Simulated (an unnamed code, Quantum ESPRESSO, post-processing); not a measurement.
Computed results, one entry a study.

### vacuum gap of 7.0 Å between two Mo(110) faces: ballistic transmission

The cell holds 16 atoms: 16 Mo. Its edges and angles: a = 3.160 Å, b = 2.737 Å, c = 40.517 Å, α = 90.0°, β = 90.0°, γ = 54.7°. It derives from Mo. Regions: left lead, 8 atoms (8 Mo); right lead, 8 atoms (8 Mo). The structure is stacked along c, and the current runs across the ab planes.

```
method                                                     : plane-wave DFT, LDA, GBRV ultrasoft pseudopotentials (and 3 further levels or steps)
program                                                    : Quantum ESPRESSO 7.5, the unnamed code and post-processing
settings of one run                                        : cutoff 40 Ry, smearing, Marzari-Vanderbilt smearing, smearing width 0.01 Ry, SCF threshold 1.00e-7 Ry, gbrv-lda-1.5 potentials, 9×11×1 k-mesh, mpi ranks 4, pools 4, omp threads 1
notes                                                      : Points with over 2.5 times the mean carry 94 % of T, so the mean leans on few points, and the mesh was not tested. The geometry is as built, not relaxed, and the leads are short. Semilocal functionals lack the image potential in a vacuum gap.
conductance from T at the Fermi level, a cell (G₀ = 2e²/h) : 0.0769 G₀
conductance per area                                       : 84.4 S/μm²
lead channels per spin                                     : 1.00
the same conductance by unnamed                            : 0.0768 G₀
```

The junction conducts 0.0769 G₀ a cell at the Fermi level (LDA, GBRV ultrasoft). At the Fermi level the junction passes 7.7 % of what the leads offer.

Wall times in the study that this comes from, which may hold more runs than are used here (LDA, Mo, 16 atoms), on shared hosts:

| program | run | k-mesh | cutoff | hardware | wall time |
| --- | --- | --- | --- | --- | --- |
| unnamed code | SCF and transmission | 9×11×1 | 420 eV | 4 threads of Arm Neoverse V2 | 57 s |

Each time is that of one step. Some steps read the files of earlier runs, which need not all be listed here.

[Logs are printed without paths, hosts, clocks, repeated set-up lines and the standing remarks that a program may print on its own settings, such as how far it seeks lower states.]

[Hosts, paths, dates, database ids (printed as entryN), source tags and the programs' standing remarks are cut or masked in the printed files.]

[Maps of the electrostatic potential energy from the unnamed code leave out the sawtooth potential of an applied field or a dipole correction, so their vacuum need not be flat; planar profiles and work functions include it.]
